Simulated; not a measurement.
# Dielectric response of CaF2 (110) films, part 3 of 4

Wanted: ε of fluorite CaF2 (110) by finite fields on slabs, and the band edges against the vacuum where run.

Plane-wave DFT, PBEsol, built-in PAW.

So far, gap on the k-mesh (eV): step 2 (relaxing the slab, 12 atoms, units 4) 5.89; step 3 (applied field, field 0.1 V/Å) 5.57; step 4 (applied field, field -0.1 V/Å) 5.57; step 6 (field 0.05 V/Å, other threshold, other force threshold) 5.85; step 7 (field -0.05 V/Å, other threshold, other force threshold) 5.85.

## 9. Relaxation, 18 atoms, units 6

This step: plane-wave DFT, PBEsol, built-in PAW.

System of this step: CaF2 (110), 6 units. The cell holds 18 atoms: 6 Ca and 12 F. Its edges and angles: a = 3.861 Å, b = 5.460 Å, c = 27.652 Å, α = 90.0°, β = 90.0°, γ = 90.0°. It derives from CaF2 (fluorite CaF2). Vacuum lies along c.

The next thickness, treated alike, so that differences show the interior and the faces cancel.

input.yaml reads:

```yaml
crystal:
  lattice:
    - [3.86080303, 0.0, 0.0]
    - [0.0, 5.46, 0.0]
    - [0.0, 0.0, 27.6520075632]
  atoms:
    - { symbol: Ca, position: [0.5, 0.5, 0.3254736561] }
    - { symbol: F, position: [0.0, 0.75, 0.3254736561] }
    - { symbol: F, position: [0.0, 0.25, 0.3254736561] }
    - { symbol: Ca, position: [0.0, 0.0, 0.3952841937] }
    - { symbol: F, position: [0.5, 0.25, 0.3952841937] }
    - { symbol: F, position: [0.5, 0.75, 0.3952841937] }
    - { symbol: Ca, position: [0.5, 0.5, 0.4650947312] }
    - { symbol: F, position: [0.0, 0.75, 0.4650947312] }
    - { symbol: F, position: [0.0, 0.25, 0.4650947312] }
    - { symbol: Ca, position: [0.0, 0.0, 0.5349052688] }
    - { symbol: F, position: [0.5, 0.25, 0.5349052688] }
    - { symbol: F, position: [0.5, 0.75, 0.5349052688] }
    - { symbol: Ca, position: [0.5, 0.5, 0.6047158063] }
    - { symbol: F, position: [0.0, 0.75, 0.6047158063] }
    - { symbol: F, position: [0.0, 0.25, 0.6047158063] }
    - { symbol: Ca, position: [0.0, 0.0, 0.6745263439] }
    - { symbol: F, position: [0.5, 0.25, 0.6745263439] }
    - { symbol: F, position: [0.5, 0.75, 0.6745263439] }
kpoints:
  mp_grid: { grid: [8, 6, 1] }
hamiltonian:
  xc: pbesol
scf:
  occupations: { method: fixed }
  convergence: { dr2_threshold: 1.0e-09 }
efield:
  axis: 3
  dipole_correction: true
  ramp_position: 0.97
  ramp_width: 0.06
relax:
  f_tol: 0.003
  max_steps: 100
output:
  eigenvalues: true
  write_potential: true
  write_density: true
  volumetric_format: npy
  elf: true
```

Launch:

```console
dft run input.yaml --threads 4 --pin off --max-ram 12288MiB --backend cpu --events-out ev --progress --plain --runs-dir out
```

Numbers of over 12 decimals in the logs are rounded to 6 here.

The log of the run:

```text
[...]
Crystal: 18 atoms, lattice volume = 582.904 Å³
Basis set: ecut = 420 eV, 11391 PW (Γ), exchange–correlation on 54×80×384 points (8 copies of the dense FFT grid, shifted against one another)
Bands: 90, of which v1, the nominal top of the filled ones, is band 72 counted from 1 (71 counted from 0)
Symmetry: 4 space group operations
k-points: 20 of 48
[...]
- { symbol: F, position: [0.5, 0.249019, 0.534990] }
    - { symbol: F, position: [0.5, 0.750981, 0.534990] }
    - { symbol: Ca, position: [0.5, 0.5, 0.606751] }
    - { symbol: F, position: [0, 0.747769, 0.602394] }
    - { symbol: F, position: [0, 0.252231, 0.602394] }
    - { symbol: Ca, position: [0, 0, 0.665781] }
    - { symbol: F, position: [0.5, 0.235790, 0.672294] }
    - { symbol: F, position: [0.5, 0.764210, 0.672294] }
[key lines of the parts left out:]
SCF converged after 7 iterations
Free energy (F): -20403.611642 eV
Fermi energy:    -2.382166 eV
Dipole field:    D = 0.000000 V/Å  (p = 0.000000 e·Å, saw-weighted, corrected)
Work function:   Φ+ = 6.7716 eV   Φ− = 6.7715 eV
```

Elapsed: 3.6 min, on 4 threads of Arm Neoverse V2, shared host; peak memory 1.7 GiB; 14 min of CPU time.

The steps of the relaxation:

| step | energy less that of the first step (eV) | largest force component (eV/Å) |
| --- | --- | --- |
| 1 | 0.0000 | 1.4271 |
| 2 | -0.3513 | 0.3009 |
| 3 | -0.4052 | 0.1495 |
| 4 | -0.4157 | 0.0447 |
| 5 | -0.4079 | 0.2185 |
| 6 | -0.4162 | 0.0033 |
| 7 | -0.4162 | 0.0012 |

Relaxation step 5 was tried and not accepted.

The run keeps the 4 symmetry operations that it works with, so distortions that break them were not tested.

The atoms that moved most (Å):

| atom | dx | dy | dz | length |
| --- | --- | --- | --- | --- |
| Ca16 | 0.000 | 0.000 | -0.242 | 0.242 |
| Ca1 | 0.000 | 0.000 | 0.242 | 0.242 |
| F18 | 0.000 | 0.078 | -0.062 | 0.099 |
| F17 | 0.000 | -0.078 | -0.062 | 0.099 |
| F3 | 0.000 | 0.078 | 0.062 | 0.099 |
| F2 | 0.000 | -0.078 | 0.062 | 0.099 |
| F15 | 0.000 | 0.012 | -0.064 | 0.065 |
| F14 | 0.000 | -0.012 | -0.064 | 0.065 |

The relaxation took 7 steps and lowered the energy by 0.42 eV; the largest force on the free atoms ends at 0.0012 eV/Å.

The gap is 5.86 eV, with the valence edge 6.77 eV and the conduction edge 0.91 eV under the upper vacuum level.

## 10. Single point, 18 atoms, units 6, field 0.1 V/Å

input.yaml reads:

```yaml
crystal:
  lattice:
    - [3.86080303, 0.0, 0.0]
    - [0.0, 5.46, 0.0]
    - [0.0, 0.0, 27.6520075632]
  atoms:
    - { symbol: Ca, position: [0.5, 0.5, 0.3342187713] }
    - { symbol: F, position: [0.0, 0.7357901507, 0.3277061856] }
    - { symbol: F, position: [0.0, 0.2642098493, 0.3277061856] }
    - { symbol: Ca, position: [0.0, 0.0, 0.3932492225] }
    - { symbol: F, position: [0.5, 0.2477688691, 0.3976057904] }
    - { symbol: F, position: [0.5, 0.7522311309, 0.3976057904] }
    - { symbol: Ca, position: [0.5, 0.5, 0.4673391412] }
    - { symbol: F, position: [0.0, 0.749018622, 0.4650097127] }
    - { symbol: F, position: [0.0, 0.250981378, 0.4650097127] }
    - { symbol: Ca, position: [0.0, 0.0, 0.5326608631] }
    - { symbol: F, position: [0.5, 0.249018623, 0.5349902866] }
    - { symbol: F, position: [0.5, 0.750981377, 0.5349902866] }
    - { symbol: Ca, position: [0.5, 0.5, 0.6067507806] }
    - { symbol: F, position: [0.0, 0.747768871, 0.6023942089] }
    - { symbol: F, position: [0.0, 0.252231129, 0.6023942089] }
    - { symbol: Ca, position: [0.0, 0.0, 0.6657812278] }
    - { symbol: F, position: [0.5, 0.2357901481, 0.6722938126] }
    - { symbol: F, position: [0.5, 0.7642098519, 0.6722938126] }
kpoints:
  mp_grid: { grid: [8, 6, 1] }
hamiltonian:
  xc: pbesol
scf:
  occupations: { method: fixed }
  convergence: { dr2_threshold: 1.0e-10 }
efield:
  axis: 3
  dipole_correction: true
  ramp_position: 0.97
  ramp_width: 0.06
  amplitude: 0.1
output:
  write_potential: true
  write_density: true
  volumetric_format: npy
```

The log of the run:

```text
[...]
Crystal: 18 atoms, lattice volume = 582.904 Å³
Basis set: ecut = 420 eV, 11391 PW (Γ)
Bands: 90, of which v1, the nominal top of the filled ones, is band 72 counted from 1 (71 counted from 0)
Symmetry: 4 space group operations
k-points: 20 of 48
[...]
k-point 0: bands = [... 68 lower, -2.9838, -2.9162, -2.5852, -2.1812, 3.1518, 3.8324, 4.1011, 4.8149, ... 14 higher]
  k-point 1: bands = [... 68 lower, -3.0907, -2.9386, -2.7294, -2.3254, 3.2928, 3.9835, 4.2490, 4.9936, ... 14 higher]
  k-point 2: bands = [... 68 lower, -3.0697, -3.0451, -2.9444, -2.6682, 3.6778, 4.3772, 4.6663, 5.0765, ... 14 higher]
  k-point 19: bands = [... 68 lower, -3.0749, -3.0421, -2.9215, -2.8349, 5.3336, 5.3497, 5.4133, 5.6639, ... 14 higher]
[key lines of the parts left out:]
SCF converged after 13 iterations
Free energy (F): -20403.616040 eV
Fermi energy:    -2.181234 eV
Dipole field:    D = 0.024351 V/Å  (p = 0.078443 e·Å, saw-weighted, corrected)
```

Elapsed: 43 s, on 4 threads; peak memory 1.9 GiB.

The dipole is 0.0784 e·Å, and the gap on the mesh 5.333 eV.

## 11. Single point, 18 atoms, units 6, field -0.1 V/Å

Edit input.yaml of step 10 so:

```diff
@@ -36,3 +36,3 @@
   ramp_width: 0.06
-  amplitude: 0.1
+  amplitude: -0.1
 output:
```

The log of the run:

```text
[...]
Crystal: 18 atoms, lattice volume = 582.904 Å³
Basis set: ecut = 420 eV, 11391 PW (Γ)
Bands: 90, of which v1, the nominal top of the filled ones, is band 72 counted from 1 (71 counted from 0)
Symmetry: 4 space group operations
k-points: 20 of 48
[...]
k-point 0: bands = [... 68 lower, -2.9838, -2.9162, -2.5852, -2.1812, 3.1521, 3.8325, 4.1031, 4.8151, ... 14 higher]
  k-point 1: bands = [... 68 lower, -3.0907, -2.9386, -2.7294, -2.3253, 3.2931, 3.9836, 4.2511, 4.9938, ... 14 higher]
  k-point 2: bands = [... 68 lower, -3.0697, -3.0451, -2.9443, -2.6682, 3.6781, 4.3773, 4.6685, 5.0766, ... 14 higher]
  k-point 19: bands = [... 68 lower, -3.0749, -3.0421, -2.9215, -2.8349, 5.3336, 5.3494, 5.4132, 5.6638, ... 14 higher]
[key lines of the parts left out:]
SCF converged after 13 iterations
Free energy (F): -20403.616039 eV
Fermi energy:    -2.181224 eV
Dipole field:    D = -0.024349 V/Å  (p = -0.078438 e·Å, saw-weighted, corrected)
```

It took 43 s on 4 threads; peak memory 1.9 GiB.

The dipole is -0.0784 e·Å, and the gap on the mesh 5.333 eV.

## 12. Response with the atoms held, 18 atoms, units 6

This step: plane-wave DFT, PBEsol, built-in PAW; response to a field along the normal, atoms held.

Local field over the applied field, running mean. From the potentials at -0.1 and 0.1 V/Å; running mean over 1.93 Å, taken twice. Local field over applied field against z:

| z (Å) | local field over applied field |
| --- | --- |
| 4.5 | 1.000 |
| 5.0 | 0.999 |
| 5.5 | 0.997 |
| 6.0 | 0.989 |
| 6.5 | 0.969 |
| 7.0 | 0.920 |
| 7.5 | 0.834 |
| 8.0 | 0.716 |
| 8.5 | 0.592 |
| 9.0 | 0.492 |
| 9.5 | 0.431 |
| 10.0 | 0.411 |
| 10.5 | 0.413 |
| 11.0 | 0.424 |
| 11.5 | 0.434 |
| 12.0 | 0.437 |
| 12.5 | 0.435 |
| 13.0 | 0.431 |
| 13.5 | 0.428 |
| 14.0 | 0.428 |
| 14.5 | 0.430 |
| 15.0 | 0.434 |
| 15.5 | 0.437 |
| 16.0 | 0.435 |
| 16.5 | 0.427 |
| 17.0 | 0.416 |
| 17.5 | 0.410 |
| 18.0 | 0.421 |
| 18.5 | 0.469 |
| 19.0 | 0.558 |
| 19.5 | 0.678 |
| 20.0 | 0.801 |
| 20.5 | 0.898 |
| 21.0 | 0.958 |
| 21.5 | 0.985 |
| 22.0 | 0.995 |
| 22.5 | 0.999 |
| 23.0 | 1.000 |

The induced dipole is that of a conductor 6.73 Å thick.

## 13. Relaxation, 27 atoms, units 9

This step: plane-wave DFT, PBEsol, built-in PAW.

System of this step: CaF2 (110), 9 units. The cell holds 27 atoms: 9 Ca and 18 F. Its edges and angles: a = 3.861 Å, b = 5.460 Å, c = 33.443 Å, α = 90.0°, β = 90.0°, γ = 90.0°. It derives from CaF2 (fluorite CaF2). Vacuum lies along c.

The next thickness, treated alike, so that differences show the interior and the faces cancel.

input.yaml reads:

```yaml
crystal:
  lattice:
    - [3.86080303, 0.0, 0.0]
    - [0.0, 5.46, 0.0]
    - [0.0, 0.0, 33.4432121011]
  atoms:
    - { symbol: Ca, position: [0.5, 0.5, 0.2691129062] }
    - { symbol: F, position: [0.0, 0.75, 0.2691129062] }
    - { symbol: F, position: [0.0, 0.25, 0.2691129062] }
    - { symbol: Ca, position: [0.0, 0.0, 0.3268346796] }
    - { symbol: F, position: [0.5, 0.25, 0.3268346796] }
    - { symbol: F, position: [0.5, 0.75, 0.3268346796] }
    - { symbol: Ca, position: [0.5, 0.5, 0.3845564531] }
    - { symbol: F, position: [0.0, 0.75, 0.3845564531] }
    - { symbol: F, position: [0.0, 0.25, 0.3845564531] }
    - { symbol: Ca, position: [0.0, 0.0, 0.4422782265] }
    - { symbol: F, position: [0.5, 0.25, 0.4422782265] }
    - { symbol: F, position: [0.5, 0.75, 0.4422782265] }
    - { symbol: Ca, position: [0.5, 0.5, 0.5] }
    - { symbol: F, position: [0.0, 0.75, 0.5] }
    - { symbol: F, position: [0.0, 0.25, 0.5] }
    - { symbol: Ca, position: [0.0, 0.0, 0.5577217735] }
    - { symbol: F, position: [0.5, 0.25, 0.5577217735] }
    - { symbol: F, position: [0.5, 0.75, 0.5577217735] }
    - { symbol: Ca, position: [0.5, 0.5, 0.6154435469] }
    - { symbol: F, position: [0.0, 0.75, 0.6154435469] }
    - { symbol: F, position: [0.0, 0.25, 0.6154435469] }
    - { symbol: Ca, position: [0.0, 0.0, 0.6731653204] }
    - { symbol: F, position: [0.5, 0.25, 0.6731653204] }
    - { symbol: F, position: [0.5, 0.75, 0.6731653204] }
    - { symbol: Ca, position: [0.5, 0.5, 0.7308870938] }
    - { symbol: F, position: [0.0, 0.75, 0.7308870938] }
    - { symbol: F, position: [0.0, 0.25, 0.7308870938] }
kpoints:
  mp_grid: { grid: [8, 6, 1] }
hamiltonian:
  xc: pbesol
scf:
  occupations: { method: fixed }
  convergence: { dr2_threshold: 1.0e-09 }
efield:
  axis: 3
  dipole_correction: true
  ramp_position: 0.97
  ramp_width: 0.06
relax:
  f_tol: 0.003
  max_steps: 100
output:
  eigenvalues: true
  dos: { projected: true, e_range: [-7, 7] }
  write_potential: true
  write_density: true
  volumetric_format: npy
checkpoint:
  write: rel9.run
  compress: false
  write_wavefunctions: false
```

The log of the run:

```text
[...]
Crystal: 27 atoms, lattice volume = 704.982 Å³
Basis set: ecut = 420 eV, 13813 PW (Γ), exchange–correlation on 54×80×450 points (8 copies of the dense FFT grid, shifted against one another)
Bands: 135, of which v1, the nominal top of the filled ones, is band 108 counted from 1 (107 counted from 0)
Symmetry: 4 space group operations
k-points: 20 of 48
[...]
- { symbol: Ca, position: [0.5, 0.5, 0.612925] }
[...]
- { symbol: Ca, position: [0, 0, 0.673495] }
    - { symbol: F, position: [0.5, 0.247807, 0.670174] }
    - { symbol: F, position: [0.5, 0.752193, 0.670174] }
    - { symbol: Ca, position: [0.5, 0.5, 0.722629] }
    - { symbol: F, position: [0, 0.735824, 0.727867] }
    - { symbol: F, position: [0, 0.264176, 0.727867] }
[key lines of the parts left out:]
SCF converged after 8 iterations
Free energy (F): -30606.259606 eV
Fermi energy:    -1.307581 eV
Dipole field:    D = -0.000000 V/Å  (p = -0.000000 e·Å, saw-weighted, corrected)
Work function:   Φ+ = 6.7507 eV   Φ− = 6.7507 eV
```

Run time: 7.4 min. Hardware: 4 threads; peak memory 2.7 GiB; 29 min of CPU time.

Relaxation path:

| step | energy less that of the first step (eV) | largest force component (eV/Å) |
| --- | --- | --- |
| 1 | 0.0000 | 1.4270 |
| 2 | -0.3466 | 0.3004 |
| 3 | -0.4072 | 0.1324 |
| 4 | -0.4164 | 0.0589 |
| 5 | -0.4110 | 0.1852 |
| 6 | -0.4171 | 0.0008 |

Relaxation step 5 was tried and not accepted.

The run keeps the 4 symmetry operations that it works with, so distortions that break them were not tested.

The atoms that moved most (Å):

| atom | dx | dy | dz | length |
| --- | --- | --- | --- | --- |
| Ca25 | 0.000 | 0.000 | -0.276 | 0.276 |
| Ca1 | 0.000 | 0.000 | 0.276 | 0.276 |
| F27 | 0.000 | 0.077 | -0.101 | 0.127 |
| F26 | 0.000 | -0.077 | -0.101 | 0.127 |
| F3 | 0.000 | 0.077 | 0.101 | 0.127 |
| F2 | 0.000 | -0.077 | 0.101 | 0.127 |
| F5 | 0.000 | -0.012 | 0.100 | 0.101 |
| F6 | 0.000 | 0.012 | 0.100 | 0.101 |

Running mean over 1.93 Å of the planar mean; the ramp of the sawtooth is left out. The electron's electrostatic potential energy less the highest filled level by z:

z (Å), electron's electrostatic potential energy less the highest filled level (eV) and a bar from the least value:
```
        4       6.75 ##############################
        5       6.75 ##############################
        6       6.75 ##############################
        7       6.69 ##############################
        8       4.65 ######################
        9       0.00 ######
       10      -1.59 
       11      -0.89 ###
       12      -0.43 ####
       13      -0.55 ####
       14      -0.87 ###
       15      -0.66 ###
       16      -0.69 ###
       17      -0.60 ####
       18      -0.70 ###
       19      -0.76 ###
       20      -0.74 ###
       21      -0.42 ####
       22      -0.57 ####
       23      -1.50 
       24      -0.81 ###
       25       2.01 #############
       26       6.48 #############################
       27       6.74 ##############################
       28       6.75 ##############################
       29       6.75 ##############################
       30       6.75 ##############################
```

The relaxation took 6 steps and lowered the energy by 0.42 eV; the largest force on the free atoms ends at 8.0e-4 eV/Å.

The gap is 5.86 eV, with the valence edge 6.75 eV and the conduction edge 0.89 eV under the upper vacuum level.

## 14. Single point, 27 atoms, units 9, field 0.1 V/Å

input.yaml reads:

```yaml
crystal:
  lattice:
    - [3.86080303, 0.0, 0.0]
    - [0.0, 5.46, 0.0]
    - [0.0, 0.0, 33.4432121011]
  atoms:
    - { symbol: Ca, position: [0.5, 0.5, 0.2773714782] }
    - { symbol: F, position: [0.0, 0.7358242626, 0.2721329288] }
    - { symbol: F, position: [0.0, 0.2641757374, 0.2721329288] }
    - { symbol: Ca, position: [0.0, 0.0, 0.3265051446] }
    - { symbol: F, position: [0.5, 0.2478070833, 0.3298257573] }
    - { symbol: F, position: [0.5, 0.7521929167, 0.3298257573] }
    - { symbol: Ca, position: [0.5, 0.5, 0.3870751152] }
    - { symbol: F, position: [0.0, 0.7492108781, 0.3857985849] }
    - { symbol: F, position: [0.0, 0.2507891219, 0.3857985849] }
    - { symbol: Ca, position: [0.0, 0.0, 0.442681951] }
    - { symbol: F, position: [0.5, 0.2489973778, 0.4431689539] }
    - { symbol: F, position: [0.5, 0.7510026222, 0.4431689539] }
    - { symbol: Ca, position: [0.5, 0.5, 0.4999999997] }
    - { symbol: F, position: [0.0, 0.7492409976, 0.5000000001] }
    - { symbol: F, position: [0.0, 0.2507590024, 0.5000000001] }
    - { symbol: Ca, position: [0.0, 0.0, 0.5573180485] }
    - { symbol: F, position: [0.5, 0.248997377, 0.5568310457] }
    - { symbol: F, position: [0.5, 0.751002623, 0.5568310457] }
    - { symbol: Ca, position: [0.5, 0.5, 0.6129248839] }
    - { symbol: F, position: [0.0, 0.7492108827, 0.6142014153] }
    - { symbol: F, position: [0.0, 0.2507891173, 0.6142014153] }
    - { symbol: Ca, position: [0.0, 0.0, 0.6734948543] }
    - { symbol: F, position: [0.5, 0.2478070808, 0.6701742442] }
    - { symbol: F, position: [0.5, 0.7521929192, 0.6701742442] }
    - { symbol: Ca, position: [0.5, 0.5, 0.7226285216] }
    - { symbol: F, position: [0.0, 0.7358242626, 0.7278670712] }
    - { symbol: F, position: [0.0, 0.2641757374, 0.7278670712] }
kpoints:
  mp_grid: { grid: [8, 6, 1] }
hamiltonian:
  xc: pbesol
scf:
  occupations: { method: fixed }
  convergence: { dr2_threshold: 1.0e-10 }
efield:
  axis: 3
  dipole_correction: true
  ramp_position: 0.97
  ramp_width: 0.06
  amplitude: 0.1
output:
  write_potential: true
  write_density: true
  volumetric_format: npy
```

The log of the run:

```text
[...]
Crystal: 27 atoms, lattice volume = 704.982 Å³
Basis set: ecut = 420 eV, 13813 PW (Γ)
Bands: 135, of which v1, the nominal top of the filled ones, is band 108 counted from 1 (107 counted from 0)
Symmetry: 4 space group operations
k-points: 20 of 48
[...]
k-point 0: bands = [... 104 lower, -1.7639, -1.7095, -1.6329, -0.9825, 4.0836, 5.0059, 5.0350, 5.5863, ... 23 higher]
  k-point 1: bands = [... 104 lower, -1.8870, -1.7774, -1.7443, -1.1269, 4.2241, 5.1554, 5.1873, 5.7910, ... 23 higher]
  k-point 2: bands = [... 104 lower, -2.0063, -1.8466, -1.7474, -1.4703, 4.6080, 5.5502, 5.6031, 6.0138, ... 23 higher]
  k-point 19: bands = [... 104 lower, -1.8911, -1.8467, -1.7242, -1.6392, 6.2616, 6.2820, 6.3753, 6.5973, ... 23 higher]
[key lines of the parts left out:]
SCF converged after 13 iterations
Free energy (F): -30606.266301 eV
Fermi energy:    -0.982528 eV
Dipole field:    D = 0.029858 V/Å  (p = 0.116326 e·Å, saw-weighted, corrected)
```

It took 96 s on 4 threads; peak memory 3.1 GiB.

The dipole is 0.116 e·Å, and the gap on the mesh 5.066 eV.

## 15. Single point, 27 atoms, units 9, field -0.1 V/Å

Edit input.yaml of step 14 so:

```diff
@@ -45,3 +45,3 @@
   ramp_width: 0.06
-  amplitude: 0.1
+  amplitude: -0.1
 output:
```

The log of the run:

```text
[...]
Crystal: 27 atoms, lattice volume = 704.982 Å³
Basis set: ecut = 420 eV, 13813 PW (Γ)
Bands: 135, of which v1, the nominal top of the filled ones, is band 108 counted from 1 (107 counted from 0)
Symmetry: 4 space group operations
k-points: 20 of 48
[...]
k-point 0: bands = [... 104 lower, -1.7639, -1.7095, -1.6329, -0.9825, 4.0836, 5.0059, 5.0350, 5.5863, ... 23 higher]
  k-point 1: bands = [... 104 lower, -1.8870, -1.7774, -1.7443, -1.1269, 4.2241, 5.1554, 5.1873, 5.7910, ... 23 higher]
  k-point 2: bands = [... 104 lower, -2.0063, -1.8466, -1.7474, -1.4703, 4.6080, 5.5502, 5.6031, 6.0138, ... 23 higher]
  k-point 19: bands = [... 104 lower, -1.8911, -1.8467, -1.7242, -1.6392, 6.2616, 6.2820, 6.3753, 6.5973, ... 23 higher]
[key lines of the parts left out:]
SCF converged after 13 iterations
Free energy (F): -30606.266301 eV
Fermi energy:    -0.982528 eV
Dipole field:    D = -0.029858 V/Å  (p = -0.116327 e·Å, saw-weighted, corrected)
```

The job ended after 97 s (4 threads; peak memory 3.1 GiB; 6.4 min of CPU time).

The dipole is -0.116 e·Å, and the gap on the mesh 5.066 eV.

## 16. Response with the atoms held, 27 atoms, units 9

This step: plane-wave DFT, PBEsol, built-in PAW; response to a field along the normal, atoms held.

Local field over the applied field, running mean. From the potentials at -0.1 and 0.1 V/Å; running mean over 1.93 Å, taken twice. Table of local field over applied field by z:

| z (Å) | local field over applied field |
| --- | --- |
| 5 | 0.999 |
| 6 | 0.990 |
| 7 | 0.925 |
| 8 | 0.726 |
| 9 | 0.498 |
| 10 | 0.412 |
| 11 | 0.423 |
| 12 | 0.436 |
| 13 | 0.432 |
| 14 | 0.430 |
| 15 | 0.431 |
| 16 | 0.432 |
| 17 | 0.431 |
| 18 | 0.432 |
| 19 | 0.430 |
| 20 | 0.430 |
| 21 | 0.435 |
| 22 | 0.432 |
| 23 | 0.412 |
| 24 | 0.440 |
| 25 | 0.615 |
| 26 | 0.853 |
| 27 | 0.974 |
| 28 | 0.997 |
| 29 | 1.000 |

The induced dipole is that of a conductor 9.99 Å thick.

(Continued in part 4 of 4.)

[Logs are printed without paths, hosts, clocks, repeated set-up lines and the standing remarks that a program may print on its own settings, such as how far it seeks lower states.]

[Hosts, paths, dates, database ids (printed as entryN), source tags and the programs' standing remarks are cut or masked in the printed files.]

[Maps of the electrostatic potential energy from the program leave out the sawtooth potential of an applied field or a dipole correction, so their vacuum need not be flat; planar profiles and work functions include it.]
